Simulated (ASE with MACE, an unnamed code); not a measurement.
# Site preference of P in place of Si in Σ25 (430)[001] symmetric tilt boundary in Si with 11 % P, 2 of 8 solute atoms at the boundaries (76 atoms), part 2 of 3

Aim: make P in place of Si at several sites of Σ25 (430)[001] symmetric tilt boundary in Si with 11 % P, 2 of 8 solute atoms at the boundaries (76 atoms), relax each, and compare their energies.

unnamed code; Kohn-Sham DFT, PBE, PAW (set soft_2), plane waves.

The cell: 68 Si and 8 P. The cell is under 6 Å thick along one periodic direction.

So far. Step 2 (Single point at the start): The r.m.s. force at the start is 0.22 eV/Å. Step 3 (Relaxation): The relaxation converged after 25 steps, 2.86 eV below its start, with a largest force component of 0.039 eV/Å.

## (4) Single point at the relaxed geometry

The electronic structure is read at the final geometry, in a run of its own.

input.yaml

```yaml
crystal:
  lattice:
    - [5.45752, 0.0, 0.0]
    - [-2.72876, 13.64379, 0.0]
    - [0.0, 0.0, 21.27566]
  atoms:
    - { symbol: Si, position: [0.76409, 0.47222, 0.98785] }
    - { symbol: Si, position: [0.72052, 0.04707, 0.04162] }
    - { symbol: Si, position: [0.57179, 0.18746, 0.01265] }
    - { symbol: Si, position: [0.90589, 0.32372, 0.99677] }
    - { symbol: Si, position: [0.43022, 0.89936, 0.05564] }
    - { symbol: Si, position: [0.51312, 0.48848, 0.07819] }
    [... 64 atom lines left out ...]
    - { symbol: Si, position: [0.49318, 0.93118, 0.59223] }
    - { symbol: Si, position: [0.52248, 0.51605, 0.55521] }
    - { symbol: Si, position: [0.352, 0.65918, 0.56756] }
    - { symbol: Si, position: [0.6946, 0.79305, 0.58073] }
    - { symbol: Si, position: [0.18998, 0.37502, 0.55147] }
    - { symbol: Si, position: [0.33169, 0.22619, 0.53911] }
kpoints:
  mp_grid: { grid: [2, 1, 1] }
hamiltonian:
  xc: pbe
scf:
  occupations: { method: fermi_dirac, width: 0.025 }
output:
  forces: true
  stress: true
  populations: true
  dos:
    method: { smearing: { sigma: 0.08 } }
    de: 0.1
    projected:
      site_lists:
        P: [P]
        Si: [Si]
        lower_grain: [0, 1, 2, 3, 4, 5, 6, 7, 8, 9, 10, 11, 12, 13, 14, 15, 16, 17, 18, 19, 20, 21, 22, 23, 24, 25, 26, 27, 28, 29, 30, 31, 32, 33, 34, 35, 36, 37, 38, 39, 40]
        upper_grain: [41, 42, 43, 44, 45, 46, 47, 48, 49, 50, 51, 52, 53, 54, 55, 56, 57, 58, 59, 60, 61, 62, 63, 64, 65, 66, 67, 68, 69, 70, 71, 72, 73, 74, 75]
  eigenvalues: true
  write_density: true
  write_potential: true
  volumetric_format: npy
```

Launch:

```console
$ dft run input.yaml --threads 6 --pin off --max-ram 102400MiB --backend cuda --events-out ev --progress --plain --runs-dir out
```

Numbers of over 12 decimals in the logs are rounded to 6 here.

What it wrote:

```text
[...]
GPU FFT provider: cuFFT
GPU libraries: cuBLAS 13.8.2, cuFFT 12.4.0, cuSOLVER 12.3.4
Crystal: 76 atoms, lattice volume = 1584.212 Å³
Basis set: ecut = 420 eV, 30939 PW (Γ), exchange–correlation on 80×192×288 points (8 copies of the dense FFT grid, shifted against one another)
Bands: 232, of which v1, the nominal top of the filled ones, is band 156 counted from 1 (155 counted from 0)
Symmetry: 1 space group operations
[...]
k-points: 2
[...]
GPU buffer pool allocated for 552960 grid points (all kernels)
[...]
SCF iter   1: F=—  HF=-49270.656776 eV  |F-HF|=—  |Δ(HF+E_count)|=         —  Δρ=3.13e-3  dr2=1.09e0  ethr=1.77e-3  ⟨swp⟩=8.0  Hψ=2559  notcnv=0  defer=66
[...]
SCF iter   9: F=-49270.566908 eV  HF=-49270.566908 eV  |F-HF|=2.21e-9  |Δ(HF+E_count)|=   5.79e-8  Δρ=4.68e-7  dr2=1.58e-8  ethr=3.21e-11  ⟨swp⟩=24.5  Hψ=4844  notcnv=0
SCF 1 converged in 9 iterations: F = -49270.566908 eV  dr2 = 1.58e-8
[...]
SCF converged after 9 iterations
Free energy (F): -49270.566908 eV
[...]
Internal energy: -49270.548389 eV  (E = F + TS)
E sigma→0 (E₀):  -49270.557649 eV
Entropy (-TS):   -0.018519 eV (-0.244 meV/atom)
Fermi energy:    6.508010 eV
[...]
--- Forces (eV/Å), atoms counted from 1 ---
  atom   1  Si    -0.00210212     0.00612637    -0.01611509
  atom   2  Si     0.02046697    -0.00570475    -0.02975443
  atom   3  Si    -0.02689763     0.00360213    -0.01088601
  atom   4  Si     0.00591173    -0.01748368     0.01092108
  atom   5  Si    -0.01064599     0.01483120     0.00116673
  atom   6  Si     0.00313092    -0.01227439     0.00635587
  atom   7  Si    -0.01252546    -0.00556345    -0.00269890
  atom   8  Si     0.00677426    -0.00057515     0.00203391
  atom   9  Si    -0.00724211     0.01164487     0.00891569
  atom  10  Si    -0.00643293    -0.01977344     0.00434623
  atom  11  Si    -0.00395017    -0.00047146    -0.01556399
  atom  12  Si    -0.00600688     0.00018640    -0.02852295
  atom  13  Si     0.00319779     0.00106505     0.00272205
  atom  14  Si     0.01112294     0.01927015    -0.00711947
[...]
atom  75  Si    -0.00004299    -0.00369359    -0.00135179
  atom  76  Si    -0.00836759    -0.01785498    -0.01105112
  max |Σ_I F_I| component: 1.20e-5 eV/Å
--- Stress (GPa, compression-positive) ---
       -1.245279      -1.075696       0.372025
       -1.075696      -1.368260      -0.443107
        0.372025      -0.443107      -1.900021
  P = ⅓ Tr σ = -1.5045 GPa (-15.045 kbar)
--- Band table (eV) ---
[...]
--- Löwdin populations: 76 sites ---
  site symbol       q [e]
     0     Si      4.0495
     1     Si      4.0031
     2     Si      3.9677
[...]
75     Si      3.9394
  spilling = 0.011361 (of n_electrons = 312.000000)
```

Wall time 6.4 s (1 × NVIDIA H100 80GB HBM3 with 6 threads of AMD EPYC 7R13 (Zen 3), shared host); peak memory 1.4 GiB.

That memory is the host's; the program planned 8.5 GiB on the GPU.

Read from the output:

| Property | Result |
| --- | --- |
| free energy | -49270.5669 eV |
| free energy per atom | -648.2969 eV/atom |
| SCF cycles | 9 |
| pressure | -1.505 GPa |
| r.m.s. force component | 0.0107 eV/Å |
| longest force | 0.04258 eV/Å |
| Fermi energy | 6.508 eV |
| levels partly filled by over 2 per cent | 3 |
| spilling of the projection | 0.01136 |

## (5) P on a site of Si, site Si68

The site has 4 bonded neighbours (Si3P) at 2.34 Å on average, by cutoffs that count no bonds between two metal atoms or like ions, in the upper grain. The change is made in the relaxed cell and the atoms are relaxed again, with spin allowed.

input.yaml

```yaml
crystal:
  lattice:
    - [5.45752, 0.0, 0.0]
    - [-2.72876, 13.64379, 0.0]
    - [0.0, 0.0, 21.27566]
  atoms:
    [... atom lines 1 to 64 left out ...]
    - { symbol: Si, position: [0.91132, 0.78164, 0.67578] }
    - { symbol: Si, position: [0.24203, 0.91973, 0.6845] }
    - { symbol: Si, position: [0.76824, 0.50686, 0.64595] }
    - { symbol: P, position: [0.80342, 0.07194, 0.61167], spin: 0.6 }
    - { symbol: Si, position: [0.61725, 0.21402, 0.62213], spin: 0.6 }
    - { symbol: Si, position: [0.92179, 0.3599, 0.63826] }
    - { symbol: Si, position: [0.49318, 0.93118, 0.59223], spin: 0.6 }
    [... atom lines 72 to 76 left out ...]
magnetization:
  spin_polarized: true
kpoints:
  mp_grid: { grid: [2, 1, 1] }
hamiltonian:
  xc: pbe
scf:
  occupations: { method: fermi_dirac, width: 0.025 }
  lower_state_search: "off"
output:
  forces: true
  eigenvalues: true
relax:
  f_tol: 0.05
  max_steps: 90
```

What it wrote:

```text
[...]
GPU FFT provider: cuFFT
GPU libraries: cuBLAS 13.8.2, cuFFT 12.4.0, cuSOLVER 12.3.4
Crystal: 76 atoms, lattice volume = 1584.212 Å³
Basis set: ecut = 420 eV, 30939 PW (Γ), exchange–correlation on 80×192×288 points (8 copies of the dense FFT grid, shifted against one another)
Bands: 234, of which v1, the nominal top of the filled ones, is band 157 counted from 1 (156 counted from 0)
Symmetry: 1 space group operations
[...]
k-points: 2
[...]
Starting moments: Σ|m| = 3 μB on 5 of 76 sites
[...]
GPU buffer pool allocated for 552960 grid points (all kernels)
[...]
SCF iter   1: F=—  HF=-49396.925038 eV  |F-HF|=—  |Δ(HF+E_count)|=         —  Δρ=2.17e-2 (↑2.17e-2 ↓2.17e-2)  dr2=3.61e1  dr2_m=1.82e-1  M=0.491 μB ∫|m|=0.815 μB  β_m=0.30  ethr=3.10e-3  ⟨swp⟩=8.2  Hψ=5097  notcnv=0  defer=87
[...]
spin=Collinear: Kerker preconditioning applied to the charge; magnetization (m = ρ↑ − ρ↓) channel mixes plain (no charge-response kernel on spin).
SCF iter   2: F=—  HF=-49394.167318 eV  |F-HF|=—  |Δ(HF+E_count)|=    2.76e0  Δρ=1.66e-2 (↑1.65e-2 ↓1.66e-2)  dr2=2.19e1  dr2_m=9.50e-2  M=0.495 μB ∫|m|=0.742 μB  β_m=0.30  ethr=3.10e-3  ⟨swp⟩=1.0  Hψ=1080  notcnv=0  defer=118
SCF iter   3: F=—  HF=-49389.776968 eV  |F-HF|=—  |Δ(HF+E_count)|=    4.39e0  Δρ=3.42e-3 (↑3.10e-3 ↓3.42e-3)  dr2=6.52e-1  dr2_m=4.87e-2  M=0.203 μB ∫|m|=0.542 μB  β_m=0.30  ethr=3.10e-3  ⟨swp⟩=4.8  Hψ=1469  notcnv=0  defer=118
[...]
SCF iter   7: F=—  HF=-49389.974101 eV  |F-HF|=—  |Δ(HF+E_count)|=   1.54e-2  Δρ=6.19e-4 (↑6.19e-4 ↓6.03e-4)  dr2=6.21e-3  dr2_m=5.01e-3  M=0.088 μB ∫|m|=0.252 μB  β_m=0.30  ethr=4.97e-6  ⟨swp⟩=2.5  Hψ=1453  notcnv=0  defer=241
[...]
spin-set hold released at iteration 7 (site moments contracting): the magnetisation degrees of freedom join the quasi-Newton model from the next iteration; the mixer history was flushed
SCF iter   8: F=—  HF=-49389.978547 eV  |F-HF|=—  |Δ(HF+E_count)|=   4.45e-3  Δρ=4.70e-4 (↑4.70e-4 ↓4.58e-4)  dr2=4.82e-3  dr2_m=2.87e-3  M=0.071 μB ∫|m|=0.212 μB  β_m=0.65  ethr=1.99e-6  ⟨swp⟩=1.8  Hψ=702  notcnv=0  defer=241
[...]
spin=Collinear: Resta preconditioning applied to the charge; magnetization (m = ρ↑ − ρ↓) channel mixes plain (no charge-response kernel on spin).
SCF iter   9: F=—  HF=-49389.986052 eV  |F-HF|=—  |Δ(HF+E_count)|=   7.50e-3  Δρ=7.88e-5 (↑6.79e-5 ↓7.88e-5)  dr2=2.93e-3  dr2_m=3.56e-5  M=0.014 μB ∫|m|=0.057 μB  β_m=0.62  ethr=1.54e-6  ⟨swp⟩=2.0  Hψ=1334  notcnv=0  defer=241
SCF iter  10: F=—  HF=-49389.986114 eV  |F-HF|=—  |Δ(HF+E_count)|=   6.19e-5  Δρ=5.44e-5 (↑5.44e-5 ↓5.07e-5)  dr2=9.46e-4  dr2_m=2.21e-5  M=0.011 μB ∫|m|=0.047 μB  β_m=0.72  ethr=9.36e-7  ⟨swp⟩=2.0  Hψ=834  notcnv=0  defer=241
[...]
SCF iter  13: F=-49389.986383 eV  HF=-49389.986384 eV  |F-HF|=6.21e-7  |Δ(HF+E_count)|=   1.02e-6  Δρ=7.79e-6 (↑6.87e-6 ↓7.79e-6)  dr2=6.17e-6  dr2_m=5.23e-7  M=0.000 μB ∫|m|=0.005 μB  β_m=0.71  ethr=2.00e-8  ⟨swp⟩=16.5  Hψ=6948  notcnv=0
SCF iter  14: F=-49389.986386 eV  HF=-49389.986387 eV  |F-HF|=5.98e-7  |Δ(HF+E_count)|=   3.38e-6  Δρ=3.77e-6 (↑3.77e-6 ↓3.60e-6)  dr2=1.86e-6  dr2_m=1.39e-7  M=-0.000 μB ∫|m|=0.002 μB  ethr=1.97e-9  ⟨swp⟩=2.0  Hψ=2568  notcnv=0
WARN: the starting moments were not kept: the SCF closed with an absolute magnetisation of 2.4e-3 μB, where they sum to 3 μB in size (5 sites). That is at most 0.1 of that sum. Measured as dr2_m measures the in/out step, that magnetisation stands 3.8e-8 eV from none, [...]
SCF 1 converged in 14 iterations: F = -49389.986386 eV  dr2 = 1.86e-6
[...]
relax step   1: F+E_penalty+E_count = -49389.98638638 eV  Δ(F+E_penalty+E_count) = +0.000e0 eV  max|allowed force component| = 4.571e-1 eV/Å  Δτ_max = 0.0000 Å  (14 SCF iters, dr2 threshold 6.25e-5 eV, accepted)
[...]
relax step   2: F+E_penalty+E_count = -49390.08882369 eV  Δ(F+E_penalty+E_count) = -1.024e-1 eV  max|allowed force component| = 1.989e-1 eV/Å  Δτ_max = 0.0774 Å  (8 SCF iters, dr2 threshold 1.31e-5 eV, accepted)
[...]
relax step   3: F+E_penalty+E_count = -49390.10586834 eV  Δ(F+E_penalty+E_count) = -1.704e-2 eV  max|allowed force component| = 4.611e-2 eV/Å  Δτ_max = 0.0404 Å  (10 SCF iters, accepted)
SCF converged after 10 iterations
Magnetization: 0.0000 μB (156.5000 up, 156.5000 down)
Absolute magnetization: 0.0001 μB (∫|ρ↑−ρ↓|, with the PAW one-centre terms)
[...]
Per-site moments (μB) at R_I (Å): [(6.832364718030322e-8, 0.969773), (1.557591959236038e-8, 0.957792), (-1.2611875111112963e-7, 0.965723), (8.09449048219606e-9, 0.958500), (1.8874833219520078e-8, 0.971907), [...]
Free energy (F): -49390.105868 eV
[...]
Internal energy: -49390.096616 eV  (E = F + TS)
E sigma→0 (E₀):  -49390.101242 eV
Entropy (-TS):   -0.009252 eV (-0.122 meV/atom)
Fermi energy:    6.538847 eV
[...]
Σ components = -49390.105868   (vs F -49390.105868, Δ=0.00e0)
--- Forces (eV/Å), atoms counted from 1 ---
  atom   1  Si    -0.00485715    -0.00193100     0.01268558
  atom   2  Si     0.00669206    -0.00261924     0.00194232
  atom   3  Si    -0.00163323     0.01123431     0.00646922
  atom   4  Si     0.00291624    -0.00243605    -0.01534579
[...]
atom  76  Si    -0.01439646     0.01177553    -0.00781436
  max |Σ_I F_I| component: 6.83e-6 eV/Å
--- Band table (eV) ---
[...]
--- Relaxed structure (3 steps of the walk, 3 accepted, 0 SCFs on fresh bases) ---
  F+E_penalty+E_count = -49390.10586834 eV   max|allowed force component| = 4.611e-2 eV/Å
  atoms:
    - { symbol: Si, position: [0.759782, 0.473678, 0.987836] }
    - { symbol: Si, position: [0.721401, 0.048445, 0.039959] }
    - { symbol: Si, position: [0.569307, 0.188759, 0.012359] }
    - { symbol: Si, position: [0.902351, 0.325479, 0.997277] }
[...]
- { symbol: Si, position: [0.336064, 0.220643, 0.541266] }
```

Run time: 11 s. Hardware: 1 × NVIDIA H100 80GB HBM3 with 6 threads; peak memory 1.4 GiB.

That memory is the host's; the program planned 14.5 GiB on the GPU.

The program notes that starting moments were not kept. Further notices: filled band counts differ across k points.

The relaxation converged after 3 steps, 0.119 eV below its start, with a largest force component of 0.046 eV/Å.

The surroundings of the P atom, after relaxation, nearest first, numbered as they follow in the input and with coordinates relative to it.

```tsv
atom	x	y	z	distance (Å)	bonds
P68	0.00	0.00	0.00	0.00	4
P39	1.19	0.16	-1.89	2.24	3
Si63	1.38	-0.14	1.82	2.29	4
Si69	-1.41	1.85	0.27	2.34	4
Si71	-1.29	-1.91	-0.45	2.35	4
Si76	2.49	2.02	-1.52	3.55	4
Si66	-2.67	-2.03	1.49	3.67	4
Si58	0.00	-0.29	3.69	3.70	4
Si66	2.79	-2.03	1.49	3.76	4
Si74	0.19	-3.79	-0.69	3.86	4
```

The column of bonds counts only the pairs Si-Si within 2.88 Å, Si-P within 2.73 Å, P-P within 2.62 Å; other neighbours, such as metal atoms beside each other in a compound, aren't counted, and periodic images can show an atom twice.

The largest move is 0.11 Å, by Si69.

## (6) P on a site of Si, site Si56

The site has 4 bonded neighbours (Si3P) at 2.36 Å on average, in the upper grain. 

Input and log are left out; they have the form of those shown for this kind of step.

Wall time 21 s (1 × NVIDIA H100 80GB HBM3 with 6 threads of AMD EPYC 7R13 (Zen 3), shared host); peak memory 1.4 GiB; 45 s of CPU time.

That memory is the host's; the program planned 14.5 GiB on the GPU.

The relaxation converged after 7 steps, 0.128 eV below its start, with a largest force component of 0.049 eV/Å.

## (7) P on a site of Si, site Si66

The site has 4 bonded neighbours (Si4) at 2.38 Å on average, in the upper grain. 

Input and log are left out; they have the form of those shown for this kind of step.

Elapsed: 11 s, on 1 × NVIDIA H100 80GB HBM3 with 6 threads of AMD EPYC 7R13 (Zen 3), shared host; peak memory 1.4 GiB; 22 s of CPU time.

That memory is the host's; the program planned 14.5 GiB on the GPU.

The relaxation converged after 3 steps, 0.0488 eV below its start, with a largest force component of 0.042 eV/Å.

## (8) P on a site of Si, site Si72

The site has 4 bonded neighbours (Si4) at 2.40 Å on average, in the upper grain. 

Input and log are left out; they have the form of those shown for this kind of step.

Run time: 10 s. Hardware: 1 × NVIDIA H100 80GB HBM3 with 6 threads of AMD EPYC 7R13 (Zen 3), shared host; peak memory 1.4 GiB; 22 s of CPU time.

That memory is the host's; the program planned 14.5 GiB on the GPU.

The relaxation converged after 3 steps, 0.0590 eV below its start, with a largest force component of 0.043 eV/Å.

## (9) P on a site of Si, site Si67

The site has 4 bonded neighbours (Si4) at 2.37 Å on average, in the upper grain. 

Input and log are left out; they have the form of those shown for this kind of step.

It took 10 s on 1 × NVIDIA H100 80GB HBM3 with 6 threads of AMD EPYC 7R13 (Zen 3), shared host; peak memory 1.4 GiB.

That memory is the host's; the program planned 14.5 GiB on the GPU.

The relaxation converged after 3 steps, 0.0578 eV below its start, with a largest force component of 0.040 eV/Å.

## (10) P on a site of Si, site Si37

The site has 4 bonded neighbours (Si4) at 2.36 Å on average, in the lower grain. 

Input and log are left out; they have the form of those shown for this kind of step.

Run time: 10 s. Hardware: 1 × NVIDIA H100 80GB HBM3 with 6 threads of AMD EPYC 7R13 (Zen 3), shared host; peak memory 1.4 GiB; 23 s of CPU time.

That memory is the host's; the program planned 14.5 GiB on the GPU.

The relaxation converged after 3 steps, 0.0730 eV below its start, with a largest force component of 0.042 eV/Å.

(Part 2 of 3 ends here.)

[Logs are printed without paths, hosts, clocks, repeated set-up lines and the standing remarks that a program may print on its own settings, such as how far it seeks lower states.]

[Hosts, paths, dates, database ids (printed as entryN), source tags and the programs' standing remarks are cut or masked in the printed files.]
